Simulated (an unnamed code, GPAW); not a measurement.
# 1T-PtSeTe under Ga2SeTe, AA': converging a work function, part 2 of 3

Aim: the settings at which the work function of 1T-PtSeTe under Ga2SeTe, AA' stops moving. Where a layer proves gapped, the work function hangs on where the smearing puts the Fermi level, and the band edges take its place.

GPAW 26.7.0 and the unnamed code; unnamed-code plane waves; layer without images along its normal, relaxation of atoms and in-plane cell, with D3(BJ) dispersion (the session's first sound run).

So far. Step 2 (Relaxing the atoms): The relaxation lowered the energy of the cell by 0.589 eV.

## (3) Plane waves, PBE

The work function is the vacuum plateau of the electrostatic potential less the Fermi level; a dipole layer lets the two faces have plateaus of their own.

This step: GPAW, PAW setups; slab in vacuum (GPAW 26.7.0).

The cell differs from the one that the last finished run ended in (c 44.093 → 24.625 Å).

Contents of run.py:

```python
import json
import numpy as np
from ase import Atoms
from gpaw import GPAW, PW

slab = Atoms(
    ['Te', 'Pt', 'Se', 'Te', 'Ga', 'Ga', 'Se'],
    positions=[
        [1.94504, 1.12297, 7.00000],
        [0.00000, -0.00000, 8.40468],
        [-0.00000, 2.24594, 9.68241],
        [0.00000, -0.00000, 12.68595],
        [-0.00000, 2.24594, 14.05673],
        [-0.00000, 2.24594, 16.49982],
        [0.00000, -0.00000, 17.62524]],
    cell=[[3.89008, -0.0, 0.0], [-1.94504, 3.36891, 0.0], [0.0, 0.0, 24.6252]],
    pbc=[True, True, False])

slab.calc = GPAW(mode=PW(400), xc='PBE', kpts={'size': (9, 9, 1), 'gamma': True},
                 occupations={'name': 'fermi-dirac', 'width': 0.05}, nbands='140%',
                 convergence={'density': 1e-05}, maxiter=200,
                 poissonsolver={'dipolelayer': 'xy'},
                 symmetry={'tolerance': 1e-3}, txt='slab.txt')
result = {}
energy = slab.get_potential_energy()
fermi = slab.calc.get_fermi_level()
v = slab.calc.get_electrostatic_potential().mean((0, 1)) - fermi
n = slab.calc.get_pseudo_density().mean((0, 1))
L = slab.cell[2, 2]
z = np.arange(len(v)) * L / len(v)
low, high = slab.positions[:, 2].min(), slab.positions[:, 2].max()
below, above = np.interp([low - 4.8, high + 4.8], z, v)
slopes = [np.interp(x, z, np.gradient(v, z)) for x in (low - 4.8, high + 4.8)]
eps = np.array([[slab.calc.get_eigenvalues(k, s) for k in range(len(slab.calc.get_ibz_k_points()))]
                for s in range(slab.calc.get_number_of_spins())]) - fermi
top, bottom = eps[eps < 0].max(), eps[eps > 0].min()
dipole = slab.get_dipole_moment()[2]
print(f'energy {energy:.4f} eV, Fermi level {fermi:.4f} eV, dipole {dipole:.5f} e A')
print(f'potential 4.8 A off the faces, from the Fermi level: lower {below:.4f} eV, upper {above:.4f} eV')
print(f'slope of the potential there: lower {slopes[0]:.5f}, upper {slopes[1]:.5f} eV/A')
print(f'nearest levels on the mesh: {top:.4f} and {bottom:.4f} eV')
print('magnetic moment', round(slab.get_magnetic_moment(), 3))
result.update(energy=energy, fermi=fermi, dipole=dipole, below=below, above=above, slopes=slopes, edges=[top, bottom],
              z=z.tolist(), v=v.tolist(), n=n.tolist(), positions=slab.positions.tolist(),
              forces=slab.get_forces(apply_constraint=False).tolist(), moments=slab.get_magnetic_moments().tolist())
json.dump(result, open('result.json', 'w'))
```

Launch:

```sh
$ OMP_NUM_THREADS=1 OPENBLAS_NUM_THREADS=1 python run.py
```

Output:

```text
energy -28.3797 eV, Fermi level 1.2728 eV, dipole -0.05908 e A
potential 4.8 A off the faces, from the Fermi level: lower 4.1397 eV, upper 4.9443 eV
slope of the potential there: lower -0.00041, upper -0.00003 eV/A
nearest levels on the mesh: -0.2410 and 0.2083 eV
magnetic moment 0.0
```

Numbers from this step:

```yaml
dipole_along_the_normal: -0.05908 e·Å
levels_nearest_the_fermi_level_on_the_mesh: -0.2410, 0.2083 eV from the Fermi level
upper_work_function: 4.944 eV
lower_work_function: 4.140 eV
upper_ionisation_energy: 5.185 eV
```

The electrostatic potential energy of an electron (without an applied field's), less the Fermi level, planar mean by z:

z (Å), electrostatic potential energy of an electron (without an applied field's), less the Fermi level, planar mean (eV) and a bar from the least value:
```
      0.0        4.5 #############################
      0.5        4.1 #############################
      1.0        4.1 #############################
      1.5        4.1 #############################
      2.0        4.1 #############################
      2.5        4.1 #############################
      3.0        4.1 #############################
      3.5        4.1 #############################
      4.0        4.1 #############################
      4.5        4.1 #############################
      5.0        3.9 #############################
      5.5        3.2 ############################
      6.0        0.7 ########################
      6.5       -7.6 #############
      7.0      -17.4 
      7.5      -10.1 ##########
      8.0      -10.0 ##########
      8.5      -13.3 #####
      9.0       -7.8 #############
      9.5      -13.0 ######
     10.0       -8.3 ############
     10.5        1.1 #########################
     11.0        3.4 ############################
     11.5        2.5 ###########################
     12.0       -3.0 ###################
     12.5      -14.8 ###
     13.0      -13.1 ######
     13.5       -6.6 ###############
     14.0       -8.8 ############
     14.5       -3.6 ##################
     15.0        1.4 #########################
     15.5        1.6 ##########################
     16.0       -2.9 ###################
     16.5       -9.0 ###########
     17.0       -8.0 #############
     17.5      -14.4 ####
     18.0       -7.0 ##############
     18.5        1.8 ##########################
     19.0        4.2 #############################
     19.5        4.8 ##############################
     20.0        4.9 ##############################
     20.5        4.9 ##############################
     21.0        4.9 ##############################
     21.5        4.9 ##############################
     22.0        4.9 ##############################
     22.5        4.9 ##############################
     23.0        4.9 ##############################
     23.5        4.9 ##############################
     24.0        4.9 ##############################
     24.5        4.7 ##############################
```

Pseudo valence density, planar mean against z:

```tsv
z (Å)	pseudo valence density, planar mean (e/Å³)
3.0	5.1e-5
3.5	1.8e-4
4.0	6.8e-4
4.5	0.00247
5.0	0.00980
5.5	0.0370
6.0	0.126
6.5	0.240
7.0	0.117
7.5	0.397
8.0	0.754
8.5	1.22
9.0	0.562
9.5	0.304
10.0	0.271
10.5	0.158
11.0	0.0644
11.5	0.0897
12.0	0.220
12.5	0.149
13.0	0.256
13.5	0.316
14.0	0.0680
14.5	0.133
15.0	0.107
15.5	0.103
16.0	0.146
16.5	0.0764
17.0	0.350
17.5	0.254
18.0	0.279
18.5	0.137
19.0	0.0359
19.5	0.00790
20.0	0.00189
20.5	4.4e-4
21.0	1.1e-4
```

Force by atom:

```tsv
atom	x (eV/Å)	y (eV/Å)	z (eV/Å)	size
Te1	0.000	0.000	-0.042	0.042
Pt2	0.000	0.000	-0.146	0.146
Se3	0.000	0.000	-0.017	0.017
Te4	0.000	0.000	0.001	0.001
Ga5	0.000	0.000	-0.016	0.016
Ga6	0.000	0.000	0.057	0.057
Se7	0.000	0.000	0.162	0.162
```

The layer is gapped, so the Fermi level lies somewhere inside the gap, set by smearing and numerics, and these work functions are no property of the material; the band edges below the vacuum level are. The potential is flat to 4.1e-4 eV/Å where it is read, so the vacuum is wide enough. The geometry is the other program's minimum (found with a dispersion term); here the largest force on a free atom is 0.16 eV/Å.

## (4) Cutoff 200

The cutoff limits how sharply the smooth valence waves can vary, which tells mostly near the atoms.

Changes to run.py since step 3:

```diff
@@ -18,3 +18,3 @@
 
-slab.calc = GPAW(mode=PW(400), xc='PBE', kpts={'size': (9, 9, 1), 'gamma': True},
+slab.calc = GPAW(mode=PW(200), xc='PBE', kpts={'size': (9, 9, 1), 'gamma': True},
                  occupations={'name': 'fermi-dirac', 'width': 0.05}, nbands='140%',
```

Output:

```text
energy -27.1202 eV, Fermi level 1.2935 eV, dipole -0.06057 e A
potential 4.8 A off the faces, from the Fermi level: lower 4.1115 eV, upper 4.9468 eV
slope of the potential there: lower 0.00018, upper 0.00078 eV/A
nearest levels on the mesh: -0.2535 and 0.2206 eV
magnetic moment 0.0
```

The run finished. A setting was moved off its sound value on purpose, so it serves as a test and not as the result.

The fault put into the input: a cutoff under that of the base run: the energy of the cell lies 1.3 eV from the base value, and the gap on the mesh is 0.474 eV against 0.449 (ecut = 200).

Side by side:

```tsv
quantity	this run	sound run	difference
dipole along the normal (e·Å)	-0.060568	-0.059080	-0.00149
upper work function (eV)	4.9468	4.9443	0.00251
lower work function (eV)	4.1115	4.1397	-0.0283
upper ionisation energy (eV)	5.2004	5.1853	0.0151
```

## (5) Cutoff 300

The cutoff limits how sharply the smooth valence waves can vary, which tells mostly near the atoms.

Changes to run.py since step 4:

```diff
@@ -18,3 +18,3 @@
 
-slab.calc = GPAW(mode=PW(200), xc='PBE', kpts={'size': (9, 9, 1), 'gamma': True},
+slab.calc = GPAW(mode=PW(300), xc='PBE', kpts={'size': (9, 9, 1), 'gamma': True},
                  occupations={'name': 'fermi-dirac', 'width': 0.05}, nbands='140%',
```

Output:

```text
energy -28.0110 eV, Fermi level 1.2775 eV, dipole -0.05992 e A
potential 4.8 A off the faces, from the Fermi level: lower 4.1333 eV, upper 4.9447 eV
slope of the potential there: lower -0.00086, upper -0.00024 eV/A
nearest levels on the mesh: -0.2432 and 0.2104 eV
magnetic moment 0.0
```

The run finished. A setting was moved off its sound value on purpose, so it serves as a test and not as the result.

The fault put into the input: a cutoff under that of the base run: the energy of the cell lies 0.37 eV from the base value, and the gap on the mesh is 0.454 eV against 0.449 (ecut = 300).

Side by side:

```tsv
quantity	this run	sound run	difference
dipole along the normal (e·Å)	-0.059922	-0.059080	-8.4e-4
upper work function (eV)	4.9447	4.9443	3.4e-4
lower work function (eV)	4.1333	4.1397	-0.00640
upper ionisation energy (eV)	5.1878	5.1853	0.00253
```

## (6) Cutoff 700: ecut = 700

The cutoff limits how sharply the smooth valence waves can vary, which tells mostly near the atoms.

Changes to run.py since step 5:

```diff
@@ -18,3 +18,3 @@
 
-slab.calc = GPAW(mode=PW(300), xc='PBE', kpts={'size': (9, 9, 1), 'gamma': True},
+slab.calc = GPAW(mode=PW(700), xc='PBE', kpts={'size': (9, 9, 1), 'gamma': True},
                  occupations={'name': 'fermi-dirac', 'width': 0.05}, nbands='140%',
```

Output:

```text
energy -28.4572 eV, Fermi level 1.2726 eV, dipole -0.05888 e A
potential 4.8 A off the faces, from the Fermi level: lower 4.1409 eV, upper 4.9423 eV
slope of the potential there: lower -0.00036, upper 0.00001 eV/A
nearest levels on the mesh: -0.2412 and 0.2086 eV
magnetic moment 0.0
```

Numbers from this step:

- dipole along the normal: -0.05888 e·Å
- levels nearest the Fermi level on the mesh: -0.2412, 0.2086 eV from the Fermi level
- upper work function: 4.942 eV
- lower work function: 4.141 eV
- upper ionisation energy: 5.184 eV

The electrostatic potential energy of an electron (without an applied field's), less the Fermi level, planar mean oscillates, so the rows of the table below give means over windows of 1 Å about each position, cut where the curve ends. Its maxima inside the range that stand out by 2 % of the span (Å: eV): 7.8: -8.16, 9.1: -7.53, 11.1: 3.48, 13.5: -6.53, 15.2: 2.07, 16.9: -7.90. Its minima: 7.0: -17.5, 8.4: -13.7, 9.7: -14.5, 12.7: -17.0, 14.0: -8.82, 16.6: -9.12, 17.6: -15.1.

Table of electrostatic potential energy of an electron (without an applied field's), less the Fermi level, planar mean by z; means over each step:

```tsv
z (Å)	electrostatic potential energy of an electron (without an applied field's), less the Fermi level, planar mean (eV)
0	4.29
1	4.14
2	4.14
3	4.14
4	4.12
5	3.82
6	-0.292
7	-13.9
8	-10.7
9	-9.91
10	-7.74
11	2.89
12	-4.24
13	-12.3
14	-7.23
15	0.593
16	-3.32
17	-9.59
18	-7.10
19	3.92
20	4.89
21	4.94
22	4.94
23	4.94
24	4.91
```

The pseudo valence density, planar mean oscillates, so the rows of the table below give means over windows of 0.5 Å about each position, cut where the curve ends. Its maxima inside the range that stand out by 2 % of the span (Å: e/Å³): 6.46: 0.248, 8.46: 1.29, 10.00: 0.283, 12.16: 0.253, 13.24: 0.348, 14.62: 0.146, 16.01: 0.147, 17.24: 0.388, 18.01: 0.292. Its minima: 6.93: 0.110, 9.70: 0.186, 11.08: 0.0591, 12.62: 0.108, 14.16: 0.0438, 15.24: 0.0945, 16.47: 0.0548, 17.70: 0.189.

Pseudo valence density, planar mean against z; means over each step:

```tsv
z (Å)	pseudo valence density, planar mean (e/Å³)
3.0	5.5e-5
3.5	2.0e-4
4.0	7.3e-4
4.5	0.00269
5.0	0.0104
5.5	0.0401
6.0	0.130
6.5	0.222
7.0	0.154
7.5	0.393
8.0	0.797
8.5	1.15
9.0	0.597
9.5	0.308
10.0	0.252
10.5	0.163
11.0	0.0686
11.5	0.0969
12.0	0.212
12.5	0.164
13.0	0.251
13.5	0.300
14.0	0.0934
14.5	0.122
15.0	0.110
15.5	0.106
16.0	0.130
16.5	0.0992
17.0	0.327
17.5	0.266
18.0	0.257
18.5	0.143
19.0	0.0386
19.5	0.00878
20.0	0.00205
20.5	4.9e-4
21.0	1.2e-4
```

Force by atom:

```tsv
atom	x (eV/Å)	y (eV/Å)	z (eV/Å)	size
Te1	0.000	0.000	-0.040	0.040
Pt2	0.000	0.000	-0.145	0.145
Se3	0.000	0.000	-0.018	0.018
Te4	0.000	0.000	0.002	0.002
Ga5	0.000	0.000	-0.018	0.018
Ga6	0.000	0.000	0.057	0.057
Se7	0.000	0.000	0.162	0.162
```

The highest filled level lies 0.241 eV under the Fermi level, so the ionisation energy from the upper face is 4.942 + 0.241 = 5.184 eV, against 5.185 eV in the base run.

## (7) K mesh 3×3

The mesh in the plane samples the bands: a metal's Fermi level needs it dense, and band edges must lie on it.

Changes to run.py since step 6:

```diff
@@ -18,3 +18,3 @@
 
-slab.calc = GPAW(mode=PW(700), xc='PBE', kpts={'size': (9, 9, 1), 'gamma': True},
+slab.calc = GPAW(mode=PW(400), xc='PBE', kpts={'size': (3, 3, 1), 'gamma': True},
                  occupations={'name': 'fermi-dirac', 'width': 0.05}, nbands='140%',
```

Output:

```text
energy -27.9566 eV, Fermi level 1.2217 eV, dipole -0.07925 e A
potential 4.8 A off the faces, from the Fermi level: lower 4.0115 eV, upper 5.0946 eV
slope of the potential there: lower -0.00036, upper -0.00002 eV/A
nearest levels on the mesh: -0.2207 and 0.2185 eV
magnetic moment 0.0
```

The run finished with changed settings (kpts = [3, 3]); it serves as a test.

The two runs compared:

```tsv
quantity	this run	sound run	difference
dipole along the normal (e·Å)	-0.079254	-0.059080	-0.0202
upper work function (eV)	5.0946	4.9443	0.150
lower work function (eV)	4.0115	4.1397	-0.128
upper ionisation energy (eV)	5.3153	5.1853	0.130
```

One result that differs is the dipole along the normal, -0.0793 e·Å against -0.0591 e·Å.

## (8) K mesh 5×5

The mesh in the plane samples the bands: a metal's Fermi level needs it dense, and band edges must lie on it.

Changes to run.py since step 7:

```diff
@@ -18,3 +18,3 @@
 
-slab.calc = GPAW(mode=PW(400), xc='PBE', kpts={'size': (3, 3, 1), 'gamma': True},
+slab.calc = GPAW(mode=PW(400), xc='PBE', kpts={'size': (5, 5, 1), 'gamma': True},
                  occupations={'name': 'fermi-dirac', 'width': 0.05}, nbands='140%',
```

Output:

```text
energy -28.3134 eV, Fermi level 1.2762 eV, dipole -0.05123 e A
potential 4.8 A off the faces, from the Fermi level: lower 4.1942 eV, upper 4.8904 eV
slope of the potential there: lower -0.00039, upper -0.00002 eV/A
nearest levels on the mesh: -0.3874 and 0.4672 eV
magnetic moment 0.0
```

The run finished with changed settings (kpts = [5, 5]); it serves as a test.

The two runs compared:

```tsv
quantity	this run	sound run	difference
dipole along the normal (e·Å)	-0.051225	-0.059080	0.00785
upper work function (eV)	4.8904	4.9443	-0.0540
lower work function (eV)	4.1942	4.1397	0.0545
upper ionisation energy (eV)	5.2777	5.1853	0.0924
```

The two runs differ clearly in the dipole along the normal: -0.0512 e·Å against -0.0591 e·Å.

## (9) K mesh 14×14: kpts = [14, 14]

The mesh in the plane samples the bands: a metal's Fermi level needs it dense, and band edges must lie on it.

Changes to run.py since step 8:

```diff
@@ -18,3 +18,3 @@
 
-slab.calc = GPAW(mode=PW(400), xc='PBE', kpts={'size': (5, 5, 1), 'gamma': True},
+slab.calc = GPAW(mode=PW(400), xc='PBE', kpts={'size': (14, 14, 1), 'gamma': True},
                  occupations={'name': 'fermi-dirac', 'width': 0.05}, nbands='140%',
```

Output:

```text
energy -28.3803 eV, Fermi level 1.2642 eV, dipole -0.05930 e A
potential 4.8 A off the faces, from the Fermi level: lower 4.1466 eV, upper 4.9543 eV
slope of the potential there: lower -0.00041, upper -0.00003 eV/A
nearest levels on the mesh: -0.2210 and 0.2302 eV
magnetic moment 0.0
```

This step gave:

| Quantity | Value |
| --- | --- |
| dipole along the normal | -0.05930 e·Å |
| levels nearest the Fermi level on the mesh | -0.2210, 0.2302 eV from the Fermi level |
| upper work function | 4.954 eV |
| lower work function | 4.147 eV |
| upper ionisation energy | 5.175 eV |

Electrostatic potential energy of an electron (without an applied field's), less the Fermi level, planar mean against z:

```tsv
z (Å)	electrostatic potential energy of an electron (without an applied field's), less the Fermi level, planar mean (eV)
0.0	4.55
0.5	4.15
1.0	4.15
1.5	4.15
2.0	4.15
2.5	4.15
3.0	4.15
3.5	4.14
4.0	4.13
4.5	4.08
5.0	3.90
5.5	3.23
6.0	0.664
6.5	-7.61
7.0	-17.4
7.5	-10.1
8.0	-9.99
8.5	-13.3
9.0	-7.77
9.5	-12.9
10.0	-8.29
10.5	1.12
11.0	3.44
11.5	2.49
12.0	-2.94
12.5	-14.8
13.0	-13.1
13.5	-6.56
14.0	-8.74
14.5	-3.63
15.0	1.42
15.5	1.64
16.0	-2.91
16.5	-9.01
17.0	-7.97
17.5	-14.4
18.0	-6.95
18.5	1.82
19.0	4.23
19.5	4.79
20.0	4.91
20.5	4.94
21.0	4.95
21.5	4.95
22.0	4.95
22.5	4.95
23.0	4.95
23.5	4.95
24.0	4.95
24.5	4.70
```

The highest filled level lies 0.221 eV under the Fermi level, so the ionisation energy from the upper face is 4.954 + 0.221 = 5.175 eV, against 5.185 eV in the base run.

## (10) Scheme Methfessel-Paxton of order 0 (Gaussian), smearing 0.1

Smearing changes the occupations near the Fermi level, and with them the level itself. Smearing helps the SCF of a metal converge, but it blurs occupations at band edges near the Fermi level.

Changes to run.py since step 9:

```diff
@@ -18,4 +18,4 @@
 
-slab.calc = GPAW(mode=PW(400), xc='PBE', kpts={'size': (14, 14, 1), 'gamma': True},
-                 occupations={'name': 'fermi-dirac', 'width': 0.05}, nbands='140%',
+slab.calc = GPAW(mode=PW(400), xc='PBE', kpts={'size': (9, 9, 1), 'gamma': True},
+                 occupations={'name': 'methfessel-paxton', 'width': 0.1}, nbands='140%',
                  convergence={'density': 1e-05}, maxiter=200,
```

Output:

```text
energy -28.3800 eV, Fermi level 1.2665 eV, dipole -0.05948 e A
potential 4.8 A off the faces, from the Fermi level: lower 4.1432 eV, upper 4.9532 eV
slope of the potential there: lower -0.00041, upper -0.00003 eV/A
nearest levels on the mesh: -0.2348 and 0.2123 eV
magnetic moment 0.0
```

Numbers from this step:

* dipole along the normal: -0.05948 e·Å
* levels nearest the Fermi level on the mesh: -0.2348, 0.2123 eV from the Fermi level
* upper work function: 4.953 eV
* lower work function: 4.143 eV
* upper ionisation energy: 5.188 eV

(Part 2 of 3 ends here.)

[Logs are printed without paths, hosts, clocks, repeated set-up lines and the standing remarks that a program may print on its own settings, such as how far it seeks lower states.]

[Hosts, paths, dates, database ids (printed as entryN), source tags and the programs' standing remarks are cut or masked in the printed files.]
